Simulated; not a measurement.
# Simulated STM of 1T-HgI2, 2 layers, AB

What would an STM show on 1T-HgI2, 2 layers, AB at several biases?

Main program and level: unnamed code; plane-wave DFT, LDA, built-in PAW, in the first sound run; inputs show where later runs differ.

### 1. Starting point

The cell holds 6 atoms: 4 I and 2 Hg. Cell: a = 3.708 Å, b = 3.708 Å, c = 50.242 Å, α = 90.0°, β = 90.0°, γ = 120.0°. Vacuum lies along c.

### 2. Relaxing the slab

The starting cell is a guess, so the in-plane lattice and the atoms are relaxed first, with the slab cut off from its images along the normal.

The input, input.yaml:

```yaml
crystal:
  lattice:
    - [3.707964, 0.0, 0.0]
    - [-1.853982, 3.2111910203, 0.0]
    - [0.0, 0.0, 50.2421094175]
  atoms:
    - { symbol: I, position: [0.6666666667, 0.3333333333, 0.4040435451] }
    - { symbol: Hg, position: [0.0, 0.0, 0.4356012836] }
    - { symbol: I, position: [0.3333333333, 0.6666666667, 0.4671590222] }
    - { symbol: I, position: [0.0, 0.0, 0.5328409778] }
    - { symbol: Hg, position: [0.3333333333, 0.6666666667, 0.5643987164] }
    - { symbol: I, position: [0.6666666667, 0.3333333333, 0.5959564549] }
  periodic: [true, true, false]
kpoints:
  mp_grid: { grid: [9, 9, 1] }
hamiltonian:
  xc: lda
scf:
  occupations: { method: fermi_dirac, width: 0.05 }
  convergence: { dr2_threshold: 1.0e-09 }
relax:
  f_tol: 0.015
  max_steps: 90
  cell: {}
output:
  write_potential: true
  write_density: true
  volumetric_format: npy
```

Run with:

```
> dft run input.yaml --threads 2 --pin off --max-ram 3072MiB --backend cpu --events-out ev --progress --plain --runs-dir out
```

Numbers of over 12 decimals in the logs are rounded to 6 here.

What it wrote:

```text
Warning: relax.cell: scf.convergence.dr2_threshold = 1e-9 eV is looser than the 1.55515971828e-10 eV advised for a relaxation that steers and ends on the stress (1e-10 eV for each atom of the cell: 6, times the square of relax.cell.stress_2d_tol = 0.05 N/m over 19.6 Å (the atoms' height at the walk's start and 5 Å past either face), 2.546e-2 GPa, over a crystal's default 0.05). What an SCF threshold leaves in a stress goes as its square root, and in the free energy as the threshold itself, and one threshold admits the most on a small cell: [figures from the program's tests cut] Set scf.convergence.dr2_threshold to 1.55515971828e-10 eV or tighter. [rest of the remark cut]
Engine: dft, aarch64-unknown-linux-gnu
Pseudopotentials: kind: paw
Pseudopotential: I, paw, valence charge 17, recommended cutoff 420 eV (normal), I.paw
Pseudopotential: Hg, paw, valence charge 20, recommended cutoff 420 eV (normal), Hg.paw
Functional definition: SPW92
  exchange = slater_x
  correlation = pw_c
Crystal: 6 atoms, lattice volume = 598.232 Å³
Basis set: ecut = 420 eV, 11723 PW (Γ)
Bands: 65, of which v1, the nominal top of the filled ones, is band 54 counted from 1 (53 counted from 0)
Symmetry: 12 space group operations
Space group: P-3m1 (ITA 164), of the structure as read, at distance tolerance 8.4e-5 Å
k-points: 12 of 81
Non-local potential: I, projectors of the file, l = 0: 2, l = 1: 2, l = 2: 2, l = 3: 2
Non-local potential: Hg, projectors of the file, l = 0: 3, l = 1: 2, l = 2: 2, l = 3: 1
PAW form: soft (Blöchl's): semilocal exchange-correlation on the pseudo side does not see the compensation charge
PAW frozen core: I, regenerated for the run's functional, and the local potential with it (the file was generated under x = pbe(κ = 0.804, μ = 0.219515), c = pbe(β = 0.066725))
PAW frozen core: Hg, regenerated for the run's functional, and the local potential with it (the file was generated under x = pbe(κ = 0.804, μ = 0.219515), c = pbe(β = 0.066725))
PAW one-centre angular grid: I, 590 points (default); XC on 64 Gauss nodes
PAW one-centre angular grid: Hg, 590 points (default); XC on 64 Gauss nodes
Initial density: superposition of atomic densities (neutral atoms: chi_scale 0, normalization atom), corrected by the library's trained network
Initial wavefunctions: pseudopotential atomic-orbital guess
Functional: x = slater, c = lda
SCF iter   1: F=—  HF=-56465.715968 eV  |F-HF|=—  |Δ(HF+E_count)|=         —  Δρ=2.82e-3  dr2=3.14e-2  ethr=1.77e-3  ⟨swp⟩=19.6  Hψ=5895  notcnv=0  defer=28
preconditioner: auto → Resta (q_TF=auto, 2.051 Å⁻¹)  ε∞=1.9  [insulator: Δε(μ)=0.569 eV  Ē_g=11.806 eV  σ=0.050 eV  W_gap=0.99  n_scr=86 (ndim 8)  ℏωp=10.9 eV  f_vac=0.732  D(μ)=0.01/eV (n_scr^D=0)  ε∞_Penn≈1.9  vacuum switching on, ρ_ref=1.0e-2 e/Å³]
SCF iter   2: F=—  HF=-56465.715279 eV  |F-HF|=—  |Δ(HF+E_count)|=   6.90e-4  Δρ=1.32e-3  dr2=5.72e-3  ethr=2.91e-5  ⟨swp⟩=3.9  Hψ=2078  notcnv=0  defer=60
SCF iter   3: F=—  HF=-56465.715550 eV  |F-HF|=—  |Δ(HF+E_count)|=   2.71e-4  Δρ=5.85e-4  dr2=7.23e-3  ethr=5.30e-6  ⟨swp⟩=4.3  Hψ=1801  notcnv=0  defer=60
SCF iter   4: F=—  HF=-56465.714868 eV  |F-HF|=—  |Δ(HF+E_count)|=   6.82e-4  Δρ=2.48e-4  dr2=5.64e-4  ethr=5.30e-6  ⟨swp⟩=2.8  Hψ=1002  notcnv=0  defer=60
SCF iter   5: F=—  HF=-56465.714881 eV  |F-HF|=—  |Δ(HF+E_count)|=   1.27e-5  Δρ=7.21e-5  dr2=2.65e-5  ethr=5.22e-7  ⟨swp⟩=2.9  Hψ=1122  notcnv=0  defer=60
SCF iter   6: F=—  HF=-56465.714899 eV  |F-HF|=—  |Δ(HF+E_count)|=   1.88e-5  Δρ=1.63e-5  dr2=1.83e-6  ethr=2.45e-8  ⟨swp⟩=3.6  Hψ=1544  notcnv=0  defer=60
SCF iter   7: F=—  HF=-56465.714968 eV  |F-HF|=—  |Δ(HF+E_count)|=   6.86e-5  Δρ=5.47e-6  dr2=1.79e-7  ethr=1.69e-9  ⟨swp⟩=3.4  Hψ=1689  notcnv=0  defer=60
SCF iter   8: F=—  HF=-56465.714968 eV  |F-HF|=—  |Δ(HF+E_count)|=   2.72e-8  Δρ=1.76e-6  dr2=1.67e-8  ethr=1.65e-10  ⟨swp⟩=3.8  Hψ=1663  notcnv=0  defer=60
SCF iter   9: F=-56465.714968 eV  HF=-56465.714968 eV  |F-HF|=2.04e-9  |Δ(HF+E_count)|=  8.22e-10  Δρ=4.85e-7  dr2=8.93e-10  ethr=1.00e-12  ⟨swp⟩=11.4  Hψ=6499  notcnv=0
SCF 1 converged in 9 iterations: F = -56465.714968 eV  dr2 = 8.93e-10
  greatest PAW one-centre occupation: 1.000 electrons in one spin orbital (limit 2), on the I atom at site 3 (counted from 0), in its partial waves of l = 2
relax step   1: F+E_penalty+E_count = -56465.71496811 eV  Δ(F+E_penalty+E_count) = +0.000e0 eV  max|allowed force component| = 3.819e0 eV/Å  Δτ_max = 0.0000 Å  P = +37.808 N/m  Ω = 598.232 Å³  fix = [c, alpha, beta]  reactions: c +0.000 N/m  (9 SCF iters, accepted)
Crystal: 6 atoms, lattice volume = 623.752 Å³
Basis set: ecut = 420 eV, 12239 PW (Γ)
Initial density: handed on by an earlier stage of this run
Initial wavefunctions: those handed on with the density
iter 1 solved again at ethr=5.33e-5 eV; its pass at ethr=3.10e-3 eV (dr2=5.75e-2 eV) is discarded
SCF iter   1: F=—  HF=-56468.288920 eV  |F-HF|=—  |Δ(HF+E_count)|=         —  Δρ=3.85e-3  dr2=6.22e-2  ethr=5.33e-5  ⟨swp⟩=5.5  Hψ=5266  notcnv=0  defer=1
preconditioner: auto → LDOS  [insulator: Δε(μ)=0.270 eV  Ē_g=11.174 eV  σ=0.050 eV  W_gap=0.87  n_scr=98 (ndim 8)  ℏωp=10.7 eV  f_vac=0.725  D(μ)=0.25/eV (n_scr^D=4)  ε∞_Penn≈1.9  β→1.0]
SCF iter   2: F=—  HF=-56468.283938 eV  |F-HF|=—  |Δ(HF+E_count)|=   4.98e-3  Δρ=1.94e-3  dr2=4.38e-2  ethr=5.33e-5  ⟨swp⟩=5.5  Hψ=2177  notcnv=0  defer=5
SCF iter   3: F=—  HF=-56468.272516 eV  |F-HF|=—  |Δ(HF+E_count)|=   1.14e-2  Δρ=5.55e-4  dr2=5.71e-3  ethr=4.05e-5  ⟨swp⟩=4.0  Hψ=1836  notcnv=0  defer=52
SCF iter   4: F=—  HF=-56468.271390 eV  |F-HF|=—  |Δ(HF+E_count)|=   1.13e-3  Δρ=1.87e-4  dr2=3.57e-4  ethr=5.29e-6  ⟨swp⟩=3.0  Hψ=1469  notcnv=0  defer=52
SCF iter   5: F=—  HF=-56468.271274 eV  |F-HF|=—  |Δ(HF+E_count)|=   1.16e-4  Δρ=4.03e-5  dr2=1.06e-5  ethr=3.30e-7  ⟨swp⟩=3.2  Hψ=1566  notcnv=0  defer=52
SCF iter   6: F=—  HF=-56468.271288 eV  |F-HF|=—  |Δ(HF+E_count)|=   1.42e-5  Δρ=1.95e-5  dr2=7.45e-6  ethr=9.80e-9  ⟨swp⟩=3.9  Hψ=1584  notcnv=0  defer=52
SCF iter   7: F=—  HF=-56468.271353 eV  |F-HF|=—  |Δ(HF+E_count)|=   6.46e-5  Δρ=5.97e-6  dr2=1.20e-7  ethr=6.90e-9  ⟨swp⟩=2.8  Hψ=1107  notcnv=0  defer=52
SCF iter   8: F=—  HF=-56468.271353 eV  |F-HF|=—  |Δ(HF+E_count)|=   2.27e-8  Δρ=1.65e-6  dr2=1.02e-8  ethr=1.11e-10  ⟨swp⟩=3.5  Hψ=1632  notcnv=0  defer=52
SCF iter   9: F=-56468.271353 eV  HF=-56468.271353 eV  |F-HF|=1.89e-10  |Δ(HF+E_count)|=   3.24e-9  Δρ=2.88e-7  dr2=1.86e-10  ethr=1.00e-12  ⟨swp⟩=10.8  Hψ=6299  notcnv=0
SCF 2 converged in 9 iterations: F = -56468.271353 eV  dr2 = 1.86e-10
[...]
relax step   5: F+E_penalty+E_count = -56469.45820327 eV  Δ(F+E_penalty+E_count) = -2.474e-2 eV  max|allowed force component| = 3.122e-2 eV/Å  Δτ_max = 0.1213 Å  P = +0.046 N/m  Ω = 756.052 Å³  energy of the carried Pulay correction = -1.097e-2 eV  fix = [c, alpha, beta]  reactions: c +0.000 N/m  (9 SCF iters, accepted)
relax step   6: F+E_penalty+E_count = -56469.45834797 eV  Δ(F+E_penalty+E_count) = -1.447e-4 eV  max|allowed force component| = 2.142e-2 eV/Å  Δτ_max = 0.0075 Å  P = -0.006 N/m  Ω = 756.691 Å³  energy of the carried Pulay correction = -1.101e-2 eV  fix = [c, alpha, beta]  reactions: c -0.000 N/m  (7 SCF iters, accepted)
relax step   7: F+E_penalty+E_count = -56469.45842146 eV  Δ(F+E_penalty+E_count) = -7.349e-5 eV  max|allowed force component| = 2.579e-3 eV/Å  Δτ_max = 0.0042 Å  P = +0.006 N/m  Ω = 756.853 Å³  energy of the carried Pulay correction = -1.102e-2 eV  fix = [c, alpha, beta]  reactions: c +0.000 N/m  (6 SCF iters, accepted)
relax step   8: F+E_penalty+E_count = -56469.48520821 eV  Δ(F+E_penalty+E_count) = -2.679e-2 eV  max|allowed force component| = 1.824e-3 eV/Å  Δτ_max = 0.0000 Å  P = +0.547 N/m  Ω = 756.853 Å³  fix = [c, alpha, beta]  reactions: c +0.000 N/m  stress off target by 5.47e-1 N/m on what of the cell is left free  SCF on the basis re-selected at this cell (its energy is not comparable with the rows above)  (8 SCF iters)
relax step   9: F+E_penalty+E_count = -56469.48805024 eV  Δ(F+E_penalty+E_count) = -2.842e-3 eV  max|allowed force component| = 3.072e-3 eV/Å  Δτ_max = 0.0196 Å  P = +0.172 N/m  Ω = 764.262 Å³  energy of the carried Pulay correction = -4.222e-4 eV  fix = [c, alpha, beta]  reactions: c +0.000 N/m  (8 SCF iters, accepted)
relax step  10: F+E_penalty+E_count = -56469.48824474 eV  Δ(F+E_penalty+E_count) = -1.945e-4 eV  max|allowed force component| = 8.449e-3 eV/Å  Δτ_max = 0.0187 Å  P = +0.031 N/m  Ω = 768.104 Å³  energy of the carried Pulay correction = -6.389e-4 eV  fix = [c, alpha, beta]  reactions: c +0.000 N/m  (8 SCF iters, accepted)
iter 1 solved again at ethr=9.98e-7 eV; its pass at ethr=3.10e-3 eV (dr2=1.08e-3 eV) is discarded
SCF iter   1: F=—  HF=-56469.479691 eV  |F-HF|=—  |Δ(HF+E_count)|=         —  Δρ=2.21e-4  dr2=8.64e-6  ethr=9.98e-7  ⟨swp⟩=5.4  Hψ=8050  notcnv=0  defer=1
preconditioner: auto → Resta (q_TF=auto, 1.967 Å⁻¹)  ε∞=1.8  [insulator: Δε(μ)=1.053 eV  Ē_g=10.500 eV  σ=0.050 eV  W_gap=1.00  n_scr=120 (ndim 8)  ℏωp=9.7 eV  f_vac=0.727  D(μ)=0.00/eV (n_scr^D=0)  ε∞_Penn≈1.8  vacuum switching on, ρ_ref=8.0e-3 e/Å³]
SCF iter   2: F=—  HF=-56469.485100 eV  |F-HF|=—  |Δ(HF+E_count)|=   5.41e-3  Δρ=1.11e-4  dr2=2.44e-6  ethr=8.00e-9  ⟨swp⟩=3.2  Hψ=1692  notcnv=0  defer=2
SCF iter   3: F=—  HF=-56469.488619 eV  |F-HF|=—  |Δ(HF+E_count)|=   3.52e-3  Δρ=1.66e-5  dr2=6.79e-6  ethr=2.26e-9  ⟨swp⟩=4.8  Hψ=1690  notcnv=0  defer=5  recentre
SCF iter   4: F=—  HF=-56469.488810 eV  |F-HF|=—  |Δ(HF+E_count)|=   1.91e-4  Δρ=5.29e-6  dr2=9.78e-8  ethr=2.26e-9  ⟨swp⟩=2.2  Hψ=1002  notcnv=0  defer=5
SCF iter   5: F=—  HF=-56469.488873 eV  |F-HF|=—  |Δ(HF+E_count)|=   6.24e-5  Δρ=1.19e-6  dr2=1.49e-8  ethr=9.06e-11  ⟨swp⟩=3.2  Hψ=1341  notcnv=0  defer=5
SCF iter   6: F=—  HF=-56469.488876 eV  |F-HF|=—  |Δ(HF+E_count)|=   3.01e-6  Δρ=3.90e-7  dr2=1.48e-9  ethr=1.38e-11  ⟨swp⟩=3.2  Hψ=1321  notcnv=0  defer=5
SCF iter   7: F=-56469.488876 eV  HF=-56469.488876 eV  |F-HF|=8.73e-10  |Δ(HF+E_count)|=   2.80e-7  Δρ=1.70e-7  dr2=3.83e-10  ethr=1.00e-12  ⟨swp⟩=28.1  Hψ=6230  notcnv=0
SCF 11 converged in 7 iterations: F = -56469.488876 eV  dr2 = 3.83e-10
relax step  11: F+E_penalty+E_count = -56469.48887585 eV  Δ(F+E_penalty+E_count) = -6.311e-4 eV  max|allowed force component| = 8.417e-3 eV/Å  Δτ_max = 0.0000 Å  P = +0.029 N/m  Ω = 768.104 Å³  fix = [c, alpha, beta]  reactions: c +0.000 N/m  stress off target by 2.85e-2 N/m on what of the cell is left free  SCF on the basis re-selected at this cell (its energy is not comparable with the rows above)  (7 SCF iters)
basis re-selected at this cell: Δ(F+E_penalty+E_count) = -6.311e-4 eV, ΔP = -0.002 N/m vs the last step (what re-selecting the basis moved, of the pressure what is left beyond the Pulay correction that the steps carried, after the strain that the cell walked since its last selection, with what the two solves' SCF thresholds leave and, on support functions, any second-order correction that the steps lacked; it is no m [...]
WARN: The output density's exchange-correlation potential varies sharply where the density is thin. Do not read a vacuum level from v_tot or v_xc, or from such a field of the output density. On a cell that repeats whose density bears no net charge and no dipole along the vacuum's axis use v_es (v_loc + v_h of the components); under efield.dipole_correction with no amplitude use v_es + v_field, which holds any externa [...]
SCF converged after 7 iterations
Free energy (F): -56469.488876 eV
Harris-Foulkes:  -56469.488876 eV  (|F-HF|=8.73e-10)
Internal energy: -56469.488870 eV  (E = F + TS)
E sigma→0 (E₀):  -56469.488873 eV
Entropy (-TS):   -0.000005 eV (-0.001 meV/atom)
Fermi energy:    -5.544245 eV
--- Per-component energies (eV) ---
  E_band       = -3898.047720
  E_kinetic    = 1966.922018
  E_local      = -594472.077932  (includes V_loc(G=0)·N_el)
  E_nonlocal   = -180.918117
  E_hartree    = 296196.320061
  E_xc         = -945.957691
  E_vxc        = -1037.057435  (∫ρ·V_xc dr)
  E_paw        = -37947.494942  (= ΣΔE_a)
  E_vpaw       = -2567.557630  (= ΣTr[D̂ρ^β])
  E_aug_tail   = 0.001994  (compensation charges beyond the density's cutoff)
  E_ewald      = 278909.438693
  E_core_change = 4.277046  (= ΣΔE_core)
  E_smearing   = -0.000005  (= −TS)
  E_closure    = 0.000000  (closes the sum)
  Σ components = -56469.488876   (vs F -56469.488876, Δ=0.00e0)
--- Forces (eV/Å), atoms counted from 1 ---
  atom   1  I     -0.00000000    -0.00000000    -0.00841705
  atom   2  Hg    -0.00000000    -0.00000000     0.00162901
  atom   3  I      0.00000000     0.00000000     0.00828687
  atom   4  I     -0.00000000    -0.00000000    -0.00828687
  atom   5  Hg    -0.00000000     0.00000000    -0.00162901
  atom   6  I     -0.00000000     0.00000000     0.00841705
  max |Σ_I F_I| component: 1.19e-17 eV/Å
--- 2D stress c σ (N/m, compression-positive) ---
        0.028525       0.000000       0.000000
        0.000000       0.028525       0.000000
        0.000000       0.000000       0.000000
  P = ½ c Tr σ = 0.0285 N/m
--- Band table (eV; the first three rows and the last of 12) ---
  k-point 0: bands = [... 50 lower, -6.1847, -6.1847, -6.0763, -6.0763, -4.5333, -3.7603, -2.1064, -2.0048, ... 7 higher]
  k-point 1: bands = [... 50 lower, -6.5855, -6.4646, -6.2435, -6.1091, -4.1098, -3.6666, -1.6350, -1.4866, ... 7 higher]
  k-point 2: bands = [... 50 lower, -7.2016, -6.4936, -6.3529, -6.1695, -3.9571, -3.8749, -1.4968, -1.0982, ... 7 higher]
  k-point 11: bands = [... 50 lower, -7.0164, -6.8798, -6.8798, -6.7040, -4.1453, -4.1453, -0.8781, -0.4071, ... 7 higher]
  the weakly bound empty levels are not read free of the cell's end (no_gap_told)
--- Relaxed structure (9 steps of the walk, 9 accepted, 2 SCFs on fresh bases) ---
  F+E_penalty+E_count = -56469.48887585 eV   max|allowed force component| = 8.417e-3 eV/Å   (the final SCF, on the basis selected at the relaxed cell)
  cell:  # Å, volume = 768.1044 Å³
    - [4.201563, 0.0, 0.0]
    - [-2.100781, 3.638660, 0.0]
    - [0.0, 0.0, 50.2421094175]
  atoms:
    - { symbol: I, position: [0.666667, 0.333333, 0.400071] }
    - { symbol: Hg, position: [0, 0, 0.434010] }
    - { symbol: I, position: [0.333333, 0.666667, 0.468059] }
    - { symbol: I, position: [0, 0, 0.531941] }
    - { symbol: Hg, position: [0.333333, 0.666667, 0.565990] }
    - { symbol: I, position: [0.666667, 0.333333, 0.599929] }
```

The job ended after 5.6 min (2 threads of Arm Neoverse N1, shared host; peak memory 1.2 GiB).

The steps of the relaxation:

| step | energy less that of the first step (eV) | largest force component (eV/Å) | volume (Å³) |
| --- | --- | --- | --- |
| 1 | 0.0000 | 3.8185 | 598.23 |
| 2 | -2.5564 | 1.0672 | 623.75 |
| 3 | -3.4615 | 0.4354 | 684.70 |
| 4 | -3.7185 | 0.0712 | 746.92 |
| 5 | -3.7432 | 0.0312 | 756.05 |
| 6 | -3.7434 | 0.0214 | 756.69 |
| 7 | -3.7435 | 0.0026 | 756.85 |
| 8* | -3.7702 | 0.0018 | 756.85 |
| 9 | -3.7731 | 0.0031 | 764.26 |
| 10 | -3.7733 | 0.0084 | 768.10 |
| 11* | -3.7739 | 0.0084 | 768.10 |

Relaxation steps marked * repeat the geometry before them on a plane-wave basis chosen anew for their cell, so energy and pressure can jump there.

Forces are held to the 12 operations that the run works with; a distortion that breaks them can't arise in this run.

| cell as run | before | after | change |
| --- | --- | --- | --- |
| a (Å) | 3.708 | 4.202 | +13.3 % |
| b (Å) | 3.708 | 4.202 | +13.3 % |

The atoms that moved most (Å, along periodic axes as changes of fractional coordinates times the final cell, across vacuum about the mean position):

| atom | dx | dy | dz | length |
| --- | --- | --- | --- | --- |
| I6 | 0.000 | 0.000 | 0.200 | 0.200 |
| I1 | 0.000 | 0.000 | -0.200 | 0.200 |
| Hg2 | 0.000 | 0.000 | -0.080 | 0.080 |
| Hg5 | 0.000 | 0.000 | 0.080 | 0.080 |
| I4 | 0.000 | 0.000 | -0.045 | 0.045 |
| I3 | 0.000 | 0.000 | 0.045 | 0.045 |

Final coordinates:

```xyz
6
Lattice="4.2016 0.0000 0.0000 -2.1008 3.6387 0.0000 0.0000 0.0000 50.2421" Properties=species:S:1:pos:R:3
I     2.1008    1.2129   20.1004
Hg    0.0000    0.0000   21.8056
I     0.0000    2.4258   23.5163
I     0.0000    0.0000   26.7258
Hg    0.0000    2.4258   28.4365
I     2.1008    1.2129   30.1417
```

The lattice constant a goes from 3.708 to 4.202 Å.

(Continued in part 2 of 3.)

[Logs are printed without paths, hosts, clocks, repeated set-up lines and the standing remarks that a program may print on its own settings, such as how far it seeks lower states.]

[Hosts, paths, dates, database ids (printed as entryN), source tags and the programs' standing remarks are cut or masked in the printed files.]
